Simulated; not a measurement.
## Pd(111) / 3 layers Zn(0001) / Pd(111): conductance against the plane-wave cutoff

A convergence study of Pd(111) / 3 layers Zn(0001) / Pd(111) over the plane-wave cutoff.

Program: an electronic-structure code. Level of theory: plane-wave DFT, PBE, PAW files; ballistic transport by layer matching (Landauer), zero bias. Results are calculated unless marked as measured.

### 1. Starting point

The cell holds 11 atoms: 8 Pd and 3 Zn. Cell: a = 2.751 Å, b = 2.751 Å, c = 24.931 Å, α = 90.0°, β = 90.0°, γ = 120.0°. It derives from Pd and Zn. Regions: lead, 8 atoms (8 Pd); films, 3 atoms (3 Zn). The structure is stacked along c, and the current runs across the ab planes.

### 2. Rung 1

This rung of a ladder sets the plane-wave cutoff to 150 eV, coarser than advised. Energies from -0.27 to 0.27 eV in steps of 0.036 eV cover the slope of the Fermi function at 300 K, so the program can form a conductance.

The input, input.yaml:

```yaml
crystal:
  lattice:
    - [2.7505039575, 0.0, 0.0]
    - [-1.3752519787, 2.3820063004, 0.0]
    - [0.0, 0.0, 24.9310626917]
  atoms:
    - { symbol: Pd, position: [0.0, 0.0, 0.0450397383] }
    - { symbol: Pd, position: [0.3333333333, 0.6666666667, 0.1351192148] }
    - { symbol: Pd, position: [0.6666666667, 0.3333333333, 0.2251986914] }
    - { symbol: Pd, position: [0.0, 0.0, 0.3152781679] }
    - { symbol: Zn, position: [0.3333333333, 0.6666666667, 0.4068786041] }
    - { symbol: Zn, position: [0.6666666667, 0.3333333333, 0.5] }
    - { symbol: Zn, position: [0.3333333333, 0.6666666667, 0.5931213959] }
    - { symbol: Pd, position: [0.6666666667, 0.3333333333, 0.6847218321] }
    - { symbol: Pd, position: [0.0, 0.0, 0.7748013086] }
    - { symbol: Pd, position: [0.3333333333, 0.6666666667, 0.8648807852] }
    - { symbol: Pd, position: [0.6666666667, 0.3333333333, 0.9549602617] }
kpoints:
  mp_grid: { grid: [13, 13, 1] }
hamiltonian:
  xc: pbe
scf:
  occupations: { method: fermi_dirac, width: 0.1 }
output:
  transmission:
    leads: [[0, 1]]
    kmesh: [20, 20]
    e_range: [-0.27, 0.27]
    de: 0.036
basis:
  ecutwfc: 150
```

Command:

```
dft run input.yaml --threads 4 --pin off --max-ram 8192MiB --backend cpu --events-out ev --progress --plain --runs-dir out
```

Numbers of over 12 decimals in the logs are rounded to 6 here.

The program printed:

```text
Warning: basis.ecutwfc = 150 eV is below the records' recommended 420 eV, and the density's cutoff is lower with it unless basis.ecutrho_ratio is high enough to keep the records' density cutoff: compare with a run at a higher cutoff
Warning: basis.ecutrho_ratio 4 (ecutrho = 600 eV, dense FFT grid 12×12×100): the grid does not resolve the core-correction charge of Zn (measure 0.92 e/Å^2.5), Pd (0.08); warned from 0.08. The energy and each atom's force then go with where the atoms sit on the grid: [figures from the program's tests cut] If this deck is also warned that a cutoff or its ratio is below what is recommended, mend that before anything be [...]
Engine: dft, x86_64-unknown-linux-gnu
Pseudopotentials: kind: paw
Pseudopotential: Pd, paw, valence charge 18, recommended cutoff 420 eV (normal), Pd.paw
Pseudopotential: Zn, paw, valence charge 12, recommended cutoff 420 eV (normal), Zn.paw
Functional definition: PBE
  parameter kappa = 0.804
  parameter beta = 0.066725
  exchange = pbe_x(kappa = kappa, mu = beta*pi^2/3)
  correlation = pbe_c(beta = beta)
Crystal: 11 atoms, lattice volume = 163.341 Å³
Basis set: ecut = 150 eV, 691 PW (Γ)
Bands: 108, of which v1, the nominal top of the filled ones, is band 90 counted from 1 (89 counted from 0)
Symmetry: 6 space group operations
Space group: P3m1 (ITA 156), of the structure as read, at distance tolerance 5.5e-5 Å
k-points: 21 of 169 (time reversal used)
Non-local potential: Pd, projectors of the file, l = 0: 2, l = 1: 2, l = 2: 2, l = 3: 1
Non-local potential: Zn, projectors of the file, l = 0: 2, l = 1: 2, l = 2: 3, l = 3: 1
PAW form: soft (Blöchl's): semilocal exchange-correlation on the pseudo side does not see the compensation charge
PAW one-centre angular grid: Pd, 590 points (default); XC on 64 Gauss nodes
PAW one-centre angular grid: Zn, 590 points (default); XC on 64 Gauss nodes
Initial density: superposition of atomic densities (neutral atoms: chi_scale 0, normalization atom), corrected by the library's trained network
Initial wavefunctions: pseudopotential atomic-orbital guess
Functional: x = pbe(κ = 0.804, μ = 0.219515), c = pbe(β = 0.066725)
SCF iter   1: F=—  HF=-65329.478263 eV  |F-HF|=—  |Δ(HF+E_count)|=         —  Δρ=5.08e-1  dr2=6.36e2  ethr=1.77e-3  ⟨swp⟩=5.7  Hψ=7286  notcnv=0  defer=54
preconditioner: auto → LDOS  [metal: Δε(μ)=0.016 eV  Ē_g=9.566 eV  σ=0.100 eV  W_gap=0.04  n_scr=64 (ndim 8)  ℏωp=31.3 eV  f_vac=0.010  D(μ)=13.45/eV (n_scr^D=168)  β→1.0]
SCF iter   2: F=—  HF=-65269.657547 eV  |F-HF|=—  |Δ(HF+E_count)|=    5.98e1  Δρ=3.44e-1  dr2=2.21e2  ethr=1.77e-3  ⟨swp⟩=4.3  Hψ=6376  notcnv=0  defer=84
SCF iter   3: F=—  HF=-65187.129371 eV  |F-HF|=—  |Δ(HF+E_count)|=    8.25e1  Δρ=3.40e-2  dr2=1.50e0  ethr=1.77e-3  ⟨swp⟩=3.1  Hψ=6150  notcnv=0  defer=171
SCF iter   4: F=—  HF=-65187.020801 eV  |F-HF|=—  |Δ(HF+E_count)|=   1.09e-1  Δρ=1.30e-2  dr2=1.18e0  ethr=8.34e-4  ⟨swp⟩=2.5  Hψ=4091  notcnv=0  defer=156
SCF iter   5: F=—  HF=-65186.892827 eV  |F-HF|=—  |Δ(HF+E_count)|=   1.28e-1  Δρ=6.41e-3  dr2=2.44e-1  ethr=6.54e-4  ⟨swp⟩=2.2  Hψ=3208  notcnv=0  defer=156
SCF iter   6: F=—  HF=-65186.853341 eV  |F-HF|=—  |Δ(HF+E_count)|=   3.95e-2  Δρ=2.09e-3  dr2=2.01e-2  ethr=1.36e-4  ⟨swp⟩=2.0  Hψ=3389  notcnv=0  defer=156
SCF iter   7: F=—  HF=-65186.850291 eV  |F-HF|=—  |Δ(HF+E_count)|=   3.05e-3  Δρ=2.88e-4  dr2=1.31e-3  ethr=1.12e-5  ⟨swp⟩=2.0  Hψ=2975  notcnv=0  defer=156
SCF iter   8: F=—  HF=-65186.850256 eV  |F-HF|=—  |Δ(HF+E_count)|=   3.53e-5  Δρ=1.02e-4  dr2=1.41e-4  ethr=7.28e-7  ⟨swp⟩=1.0  Hψ=2112  notcnv=0  defer=156
SCF iter   9: F=—  HF=-65186.850248 eV  |F-HF|=—  |Δ(HF+E_count)|=   8.46e-6  Δρ=2.96e-5  dr2=1.11e-5  ethr=7.85e-8  ⟨swp⟩=1.0  Hψ=2112  notcnv=0  defer=156
SCF iter  10: F=—  HF=-65186.850253 eV  |F-HF|=—  |Δ(HF+E_count)|=   5.12e-6  Δρ=1.38e-5  dr2=1.50e-6  ethr=6.14e-9  ⟨swp⟩=1.0  Hψ=2225  notcnv=0  defer=156
SCF iter  11: F=—  HF=-65186.850253 eV  |F-HF|=—  |Δ(HF+E_count)|=   5.43e-8  Δρ=2.97e-6  dr2=1.27e-7  ethr=8.33e-10  ⟨swp⟩=1.2  Hψ=2117  notcnv=0  defer=156
SCF iter  12: F=-65186.850253 eV  HF=-65186.850253 eV  |F-HF|=9.53e-9  |Δ(HF+E_count)|=   8.60e-9  Δρ=1.55e-6  dr2=1.13e-8  ethr=5.56e-11  ⟨swp⟩=8.1  Hψ=5769  notcnv=0
SCF 1 converged in 12 iterations: F = -65186.850253 eV  dr2 = 1.13e-8
  greatest PAW one-centre occupation: 1.149 electrons in one spin orbital (limit 2), on the Pd atom at site 3 (counted from 0), in its partial waves of l = 1
transmission: 146 of 1452 steps passed
transmission: 291 of 1452 steps passed
[...]
transmission: 1452 of 1452 steps passed
Second SCF, for the conductance: iteration 1, dr2 1.103e-1 eV
Second SCF, for the conductance: iteration 2, dr2 5.716e-3 eV
Second SCF, for the conductance: iteration 3, dr2 2.223e-3 eV
Second SCF, for the conductance: iteration 4, dr2 3.906e-5 eV
Second SCF, for the conductance: iteration 5, dr2 7.587e-6 eV
Second SCF, for the conductance: iteration 6, dr2 1.501e-6 eV
Second SCF, for the conductance: iteration 7, dr2 2.775e-7 eV
Second SCF, for the conductance: iteration 8, dr2 4.433e-8 eV
transmission: 146 of 1452 steps passed
transmission: 291 of 1452 steps passed
[...]
transmission: 1452 of 1452 steps passed
SCF converged after 12 iterations
Free energy (F): -65186.850253 eV
Harris-Foulkes:  -65186.850253 eV  (|F-HF|=9.53e-9)
Internal energy: -65186.580240 eV  (E = F + TS)
E sigma→0 (E₀):  -65186.715246 eV
Entropy (-TS):   -0.270013 eV (-24.547 meV/atom)
Fermi energy:    17.037869 eV
--- Per-component energies (eV) ---
  E_band       = -1783.355155
  E_kinetic    = 5263.869276
  E_local      = -29131.694917  (includes V_loc(G=0)·N_el)
  E_nonlocal   = 2884.971923
  E_hartree    = 12543.225763
  E_xc         = -1944.266734
  E_vxc        = -2087.292757  (∫ρ·V_xc dr)
  E_paw        = -35245.975676  (= ΣΔE_a)
  E_vpaw       = -3800.918116  (= ΣTr[D̂ρ^β])
  E_aug_tail   = 1.258289  (compensation charges beyond the density's cutoff)
  E_ewald      = -19557.968163
  E_smearing   = -0.270013  (= −TS)
  E_closure    = -0.000000  (closes the sum)
  Σ components = -65186.850253   (vs F -65186.850253, Δ=0.00e0)
--- Band table (eV; the first three rows and the last of 21) ---
  k-point 0: bands = [... 86 lower, 15.5020, 15.6172, 16.0312, 16.0312, 16.2374, 16.2374, 16.2825, 16.2825, ... 14 higher]
  k-point 1: bands = [... 86 lower, 15.4432, 15.4841, 15.9913, 16.0086, 16.0739, 16.1650, 16.2111, 16.4053, ... 14 higher]
  k-point 2: bands = [... 86 lower, 15.3503, 15.5495, 15.8961, 16.2014, 16.4364, 16.6016, 17.0564, 17.2226, ... 14 higher]
  k-point 20: bands = [... 86 lower, 16.6550, 16.6639, 17.6464, 17.8918, 18.2610, 19.5641, 20.0302, 20.3063, ... 14 higher]
--- Transmission ---
  basis      : 19 plane waves across, 33 finite elements along
  points     : 44, standing for a mesh of 20 x 20
  filling    : by a second SCF (8 iterations) under fermi_dirac of width 0.025852 eV on a mesh of 20 x 20 x 7, whose Fermi level is 17.033691 eV
  energies   : 16 from -0.270000 to 0.270000 eV about the Fermi level, 0.036000 eV apart; the leads are filled to 0.000000 eV, and channels, transmission and decay are at 0.018000 eV
  crystal 0  : Pd1, at the sites [0, 1], period 2.2458 Å, over 17.97 Å; its Hamiltonian steps by up to 1.6 meV
    offset         : up to 0.0000 Å between an atom of the period and one for which it stands
    filled         : the energies don't show the level at which it is neutral, so that its conductances can be far off (widen output.transmission.e_range or lay more layers, and without a second SCF fill by fermi_dirac at their temperature on more k-points)
    channels       : 5.875000e-1 a spin
    conductance    : 6.9476e14 S/m² at 300 K; may be off by some 0.0 % by where its bands' edges are placed, 8.1 % from the k-mesh
    slowest decay  : 0.3060 /Å at (0.4000, 0.0000)
  junction   : crystal 0 to crystal 0, 0.70 to 23.38 Å
    transmission   : 5.272947e-1 a spin
    conductance    : 6.2254e14 S/m² at 300 K (5.9863e14 on every other point, 6.2262e14 on every other energy)
    error estimate : 0.0 % from the energy spacing and 0.0 % from band edges of the leads and from resonances (wavevectors taken as independent; lower de), 5.8 % from the k-mesh, 0.0 % from the steps of its leads' Hamiltonians or their offsets (lay more layers)
    resistance     : 1.6693e-4 Ω µm² beyond half of each lead's own
```

Run time: 38 s. Hardware: 4 threads of Intel Xeon Platinum 8488C (Sapphire Rapids), shared host; peak memory 1.3 GiB.

The run finished; it serves as a test, and its numbers are not taken as the result.

### 3. Rung 2

This rung of a ladder sets the plane-wave cutoff to 200 eV, coarser than advised.

Edit input.yaml of step 2 so:

```diff
@@ -30,2 +30,2 @@
 basis:
-  ecutwfc: 150
+  ecutwfc: 200
```

The program printed:

```text
[...]
Crystal: 11 atoms, lattice volume = 163.341 Å³
Basis set: ecut = 200 eV, 1059 PW (Γ)
Bands: 108, of which v1, the nominal top of the filled ones, is band 90 counted from 1 (89 counted from 0)
Symmetry: 6 space group operations
[...]
k-points: 21 of 169 (time reversal used)
[...]
SCF iter   1: F=—  HF=-65638.037815 eV  |F-HF|=—  |Δ(HF+E_count)|=         —  Δρ=1.70e-1  dr2=5.62e1  ethr=1.77e-3  ⟨swp⟩=5.0  Hψ=6947  notcnv=0  defer=70
[...]
SCF iter  11: F=-65624.344098 eV  HF=-65624.344098 eV  |F-HF|=4.01e-8  |Δ(HF+E_count)|=   9.12e-9  Δρ=1.54e-6  dr2=4.27e-8  ethr=5.56e-11  ⟨swp⟩=7.8  Hψ=6103  notcnv=0
SCF 1 converged in 11 iterations: F = -65624.344098 eV  dr2 = 4.27e-8
[...]
transmission: 147 of 1452 steps passed
transmission: 291 of 1452 steps passed
[...]
transmission: 1452 of 1452 steps passed
Second SCF, for the conductance: iteration 1, dr2 6.720e-2 eV
Second SCF, for the conductance: iteration 2, dr2 2.721e-2 eV
Second SCF, for the conductance: iteration 3, dr2 1.507e-3 eV
Second SCF, for the conductance: iteration 4, dr2 4.686e-5 eV
Second SCF, for the conductance: iteration 5, dr2 9.825e-6 eV
Second SCF, for the conductance: iteration 6, dr2 3.553e-7 eV
Second SCF, for the conductance: iteration 7, dr2 2.903e-8 eV
transmission: 147 of 1452 steps passed
transmission: 291 of 1452 steps passed
[...]
transmission: 1452 of 1452 steps passed
SCF converged after 11 iterations
Free energy (F): -65624.344098 eV
[...]
Internal energy: -65623.875921 eV  (E = F + TS)
E sigma→0 (E₀):  -65624.110010 eV
Entropy (-TS):   -0.468176 eV (-42.561 meV/atom)
Fermi energy:    17.099561 eV
[...]
--- Band table (eV; the first three rows and the last of 21) ---
  k-point 0: bands = [... 86 lower, 16.1740, 16.1740, 16.3176, 16.3176, 16.6259, 16.6259, 17.0849, 17.0881, ... 14 higher]
  k-point 1: bands = [... 86 lower, 16.0891, 16.1279, 16.2344, 16.2803, 16.3392, 16.5797, 16.6109, 16.9866, ... 14 higher]
  k-point 2: bands = [... 86 lower, 15.9393, 16.0363, 16.1374, 16.3762, 16.4970, 16.7116, 16.9585, 17.1069, ... 14 higher]
  k-point 20: bands = [... 86 lower, 16.8106, 16.8182, 17.8123, 17.8285, 18.1811, 19.6152, 19.9120, 20.1507, ... 14 higher]
--- Transmission ---
  basis      : 31 plane waves across, 33 finite elements along
  points     : 44, standing for a mesh of 20 x 20
[...]
channels       : 4.675000e-1 a spin
[...]
slowest decay  : 0.1425 /Å at (0.3000, 0.1000)
  junction   : crystal 0 to crystal 0, 0.70 to 23.38 Å
    transmission   : 3.869686e-1 a spin
[...]
resistance     : 3.4853e-4 Ω µm² beyond half of each lead's own
```

It took 53 s on 4 threads; peak memory 1.7 GiB.

The run finished; it serves as a test, and its numbers are not taken as the result.

### 4. Rung 3

This rung of a ladder sets the plane-wave cutoff to 250 eV, coarser than advised.

Edit input.yaml of step 3 so:

```diff
@@ -30,2 +30,2 @@
 basis:
-  ecutwfc: 200
+  ecutwfc: 250
```

The program printed:

```text
[...]
Crystal: 11 atoms, lattice volume = 163.341 Å³
Basis set: ecut = 250 eV, 1517 PW (Γ)
Bands: 108, of which v1, the nominal top of the filled ones, is band 90 counted from 1 (89 counted from 0)
Symmetry: 6 space group operations
[...]
k-points: 21 of 169 (time reversal used)
[...]
SCF iter   1: F=—  HF=-65723.960898 eV  |F-HF|=—  |Δ(HF+E_count)|=         —  Δρ=4.55e-2  dr2=9.80e0  ethr=1.77e-3  ⟨swp⟩=5.2  Hψ=7544  notcnv=0  defer=81
[...]
SCF iter  11: F=-65722.999373 eV  HF=-65722.999373 eV  |F-HF|=2.68e-8  |Δ(HF+E_count)|=   2.31e-8  Δρ=1.43e-6  dr2=2.85e-8  ethr=5.56e-11  ⟨swp⟩=7.4  Hψ=6538  notcnv=0
SCF 1 converged in 11 iterations: F = -65722.999373 eV  dr2 = 2.85e-8
[...]
transmission: 172 of 1716 steps passed
transmission: 346 of 1716 steps passed
[...]
transmission: 1716 of 1716 steps passed
SCF converged after 11 iterations
Free energy (F): -65722.999373 eV
[...]
Internal energy: -65722.554711 eV  (E = F + TS)
E sigma→0 (E₀):  -65722.777042 eV
Entropy (-TS):   -0.444662 eV (-40.424 meV/atom)
Fermi energy:    17.380461 eV
[...]
--- Band table (eV; the first three rows and the last of 21) ---
  k-point 0: bands = [... 86 lower, 16.0938, 16.0938, 16.3354, 16.3354, 16.6574, 16.6574, 16.9010, 17.0240, ... 14 higher]
  k-point 1: bands = [... 86 lower, 16.1128, 16.2049, 16.2835, 16.3380, 16.3691, 16.6202, 16.6767, 17.0087, ... 14 higher]
  k-point 2: bands = [... 86 lower, 16.0332, 16.0677, 16.3004, 16.4919, 16.5960, 16.7455, 17.0471, 17.1703, ... 14 higher]
  k-point 20: bands = [... 86 lower, 17.1718, 17.3523, 18.0935, 18.1330, 18.4578, 19.8901, 20.1913, 20.4231, ... 14 higher]
--- Transmission ---
  basis      : 37 plane waves across, 39 finite elements along
  points     : 44, standing for a mesh of 20 x 20
  filling    : by the input's occupations and mesh, since the crystals that have channels conduct as metals do. If one of these is a semiconductor, that mesh has misplaced its level
[...]
filled         : 241.1 meV over the level at which it is neutral
    channels       : 7.525000e-1 a spin
[...]
slowest decay  : 0.0674 /Å at (0.4000, 0.0500)
  junction   : crystal 0 to crystal 0, 0.70 to 23.38 Å
    transmission   : 4.007733e-1 a spin
[...]
resistance     : 9.7819e-4 Ω µm² beyond half of each lead's own
```

Run time: 14 s. Hardware: 4 threads; peak memory 0.59 GiB.

The run finished; it serves as a test, and its numbers are not taken as the result.

### 5. Rung 4

This rung of a ladder sets the plane-wave cutoff to 300 eV, coarser than advised.

Edit input.yaml of step 4 so:

```diff
@@ -30,2 +30,2 @@
 basis:
-  ecutwfc: 250
+  ecutwfc: 300
```

The program printed:

```text
[...]
Crystal: 11 atoms, lattice volume = 163.341 Å³
Basis set: ecut = 300 eV, 1883 PW (Γ)
Bands: 108, of which v1, the nominal top of the filled ones, is band 90 counted from 1 (89 counted from 0)
Symmetry: 6 space group operations
[...]
k-points: 21 of 169 (time reversal used)
[...]
SCF iter   1: F=—  HF=-65739.063428 eV  |F-HF|=—  |Δ(HF+E_count)|=         —  Δρ=1.47e-2  dr2=5.97e0  ethr=1.77e-3  ⟨swp⟩=5.2  Hψ=7946  notcnv=0  defer=97
[...]
SCF iter  11: F=-65739.001195 eV  HF=-65739.001195 eV  |F-HF|=2.20e-8  |Δ(HF+E_count)|=   2.79e-8  Δρ=2.26e-6  dr2=2.54e-8  ethr=5.56e-11  ⟨swp⟩=6.5  Hψ=6953  notcnv=0
SCF 1 converged in 11 iterations: F = -65739.001195 eV  dr2 = 2.54e-8
[...]
transmission: 163 of 1628 steps passed
transmission: 326 of 1628 steps passed
[...]
transmission: 1628 of 1628 steps passed
SCF converged after 11 iterations
Free energy (F): -65739.001195 eV
[...]
Internal energy: -65738.542178 eV  (E = F + TS)
E sigma→0 (E₀):  -65738.771687 eV
Entropy (-TS):   -0.459017 eV (-41.729 meV/atom)
Fermi energy:    17.389824 eV
[...]
--- Band table (eV; the first three rows and the last of 21) ---
  k-point 0: bands = [... 86 lower, 16.1800, 16.1800, 16.4363, 16.4363, 16.7631, 16.7631, 16.8590, 17.0702, ... 14 higher]
  k-point 1: bands = [... 86 lower, 16.1385, 16.2412, 16.3228, 16.3696, 16.4554, 16.7049, 16.7723, 17.0795, ... 14 higher]
  k-point 2: bands = [... 86 lower, 16.0938, 16.1106, 16.2959, 16.4923, 16.6627, 16.7917, 17.1003, 17.2117, ... 14 higher]
  k-point 20: bands = [... 86 lower, 17.1799, 17.3061, 18.1031, 18.1311, 18.4699, 19.8770, 20.1779, 20.3991, ... 14 higher]
--- Transmission ---
  basis      : 37 plane waves across, 37 finite elements along
  points     : 44, standing for a mesh of 20 x 20
[...]
filled         : 62.9 meV over the level at which it is neutral
    channels       : 1.232500e0 a spin
[...]
slowest decay  : 0.1869 /Å at (0.3500, 0.3000)
  junction   : crystal 0 to crystal 0, 0.70 to 23.38 Å
    transmission   : 4.434851e-1 a spin
[...]
resistance     : 1.1040e-3 Ω µm² beyond half of each lead's own
```

Elapsed: 26 s, on 4 threads; peak memory 0.64 GiB.

The run finished; it serves as a test, and its numbers are not taken as the result.

### 6. Rung 5

This rung of a ladder sets the plane-wave cutoff to 360 eV, coarser than advised.

Edit input.yaml of step 5 so:

```diff
@@ -30,2 +30,2 @@
 basis:
-  ecutwfc: 300
+  ecutwfc: 360
```

The program printed:

```text
[...]
Crystal: 11 atoms, lattice volume = 163.341 Å³
Basis set: ecut = 360 eV, 2579 PW (Γ)
Bands: 108, of which v1, the nominal top of the filled ones, is band 90 counted from 1 (89 counted from 0)
Symmetry: 6 space group operations
[...]
k-points: 21 of 169 (time reversal used)
[...]
SCF iter   1: F=—  HF=-65740.772910 eV  |F-HF|=—  |Δ(HF+E_count)|=         —  Δρ=1.14e-2  dr2=5.89e0  ethr=1.77e-3  ⟨swp⟩=5.1  Hψ=7944  notcnv=0  defer=87
[...]
SCF iter  10: F=-65740.732219 eV  HF=-65740.732219 eV  |F-HF|=6.98e-8  |Δ(HF+E_count)|=   1.75e-7  Δρ=3.82e-6  dr2=7.63e-8  ethr=5.56e-11  ⟨swp⟩=8.7  Hψ=6814  notcnv=0
SCF 1 converged in 10 iterations: F = -65740.732219 eV  dr2 = 7.63e-8
[...]
transmission: 168 of 1672 steps passed
transmission: 335 of 1672 steps passed
[...]
transmission: 1672 of 1672 steps passed
SCF converged after 10 iterations
Free energy (F): -65740.732219 eV
[...]
Internal energy: -65740.272635 eV  (E = F + TS)
E sigma→0 (E₀):  -65740.502427 eV
Entropy (-TS):   -0.459584 eV (-41.780 meV/atom)
Fermi energy:    17.407830 eV
[...]
--- Band table (eV; the first three rows and the last of 21) ---
  k-point 0: bands = [... 86 lower, 16.2003, 16.2003, 16.4490, 16.4490, 16.7725, 16.7725, 16.8487, 17.0816, ... 14 higher]
  k-point 1: bands = [... 86 lower, 16.1616, 16.2643, 16.3335, 16.3839, 16.4721, 16.7176, 16.7854, 17.0936, ... 14 higher]
  k-point 2: bands = [... 86 lower, 16.1163, 16.1331, 16.3199, 16.5153, 16.6771, 16.8117, 17.1214, 17.2273, ... 14 higher]
  k-point 20: bands = [... 86 lower, 17.1973, 17.3254, 18.1168, 18.1468, 18.4861, 19.8893, 20.1883, 20.4076, ... 14 higher]
--- Transmission ---
  basis      : 55 plane waves across, 38 finite elements along
  points     : 44, standing for a mesh of 20 x 20
[...]
filled         : 44.6 meV over the level at which it is neutral
    channels       : 1.292500e0 a spin
[...]
slowest decay  : 0.1738 /Å at (0.3500, 0.3000)
  junction   : crystal 0 to crystal 0, 0.70 to 23.38 Å
    transmission   : 4.729108e-1 a spin
[...]
resistance     : 1.0871e-3 Ω µm² beyond half of each lead's own
```

Run time: 28 s. Hardware: 4 threads; peak memory 0.74 GiB; 95 s of CPU time.

The run finished; it serves as a test, and its numbers are not taken as the result.

(Part 1 of 2 ends here.)

[Logs are printed without paths, hosts, clocks, repeated set-up lines and the standing remarks that a program may print on its own settings, such as how far it seeks lower states.]

[Hosts, paths, dates, database ids (printed as entryN), source tags and the programs' standing remarks are cut or masked in the printed files.]
